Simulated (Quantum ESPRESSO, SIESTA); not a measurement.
# Out-of-plane response of tetragonal ZrO2 under biaxial strain, QE, PBEsol

Calculated with Quantum ESPRESSO 7.5: PBEsol; plane waves, GBRV 1.5 ultrasoft, 50/300 Ry; k-mesh 6×6×4. The first two cell vectors are strained alike from typed lattice constants; the third vector's length and the atoms are relaxed. The typed cell isn't stress-free: at zero strain the reference's in-plane stress is -5.6 GPa, compression positive.

| in-plane strain (%) | 100 ln(c/c at zero strain) |
| --- | --- |
| -4 | 2.149 |
| -3 | 1.637 |
| -2 | 1.106 |
| -1 | 0.536 |
| 0 | 0 |
| +1 | -0.462 |
| +2 | ? |
| +3 | -0.91 |
| +4 | -1.139 |

**Question.** Fit a second-order form in the logarithmic strain to the rows given and interpolate to the withheld row.

Worked fit:

With u = ln[(1 + ε)/(1 + ε0)], counted from the row at ε0 = +0 % where y0 = 0, a second-order form y = y0 + a u + b u² makes v = (y − y0)/u a line in u.

```
         u         v
-0.0408220  -52.6432
-0.0304592  -53.7440
-0.0202027  -54.7451
-0.0100503  -53.3316
0.00995033  -46.4306
 0.0295588  -30.7861
 0.0392207  -29.0408
```

With n = 7: mean u = -0.00325777, mean v = -45.8173, Σ(u − ū)² = 0.0055401, Σ(u − ū)(v − v̄) = 1.8722. Slope b = 1.8722 / 0.0055401 = 337.93; intercept a = v̄ − b ū = -44.716.

At the withheld row u = 0.01980, v = a + b u = -38.02, and y = y0 + u v.

Prediction at +2: -0.7530. The run gave -0.654, so the fit is low by 0.099 (15 % of the value).

The first-order term says that the third edge changes by -0.45 % for each per cent of in-plane stretch at ε0. The second-order term makes up 18 % of v at the withheld row. Among the rows given, the largest miss of the fit is at -4, by 0.24 (7.3 % of the range of the table).

Limits: The nuclei are static. The DFT runs use Fermi–Dirac occupations of width 0.01 eV, and energies are free energies. Tetragonal ZrO2 is a high-temperature form. The rows don't follow a smooth parabola (r.m.s. departure 2.0 % of their range), so v is no line in u and the first-order term is poorly fixed; a kink, the k-mesh or scatter of the relaxations can each do this.

Measured cost of this study's runs, whether or not they are used above (Quantum ESPRESSO's pw.x, PBEsol, ZrO2, 6 atoms, k-mesh 6×6×4), all on 2 MPI ranks of Arm Neoverse N1, shared host:

| run | runs | wall time |
| --- | --- | --- |
| cell relaxation | 9 | 2.8 to 7.2 min each |
| SCF | 9 | 43 to 53 s each |

[Logs are printed without paths, hosts, clocks, repeated set-up lines and the standing remarks that a program may print on its own settings, such as how far it seeks lower states.]

[Hosts, paths, dates, database ids (printed as entryN), source tags and the programs' standing remarks are cut or masked in the printed files.]
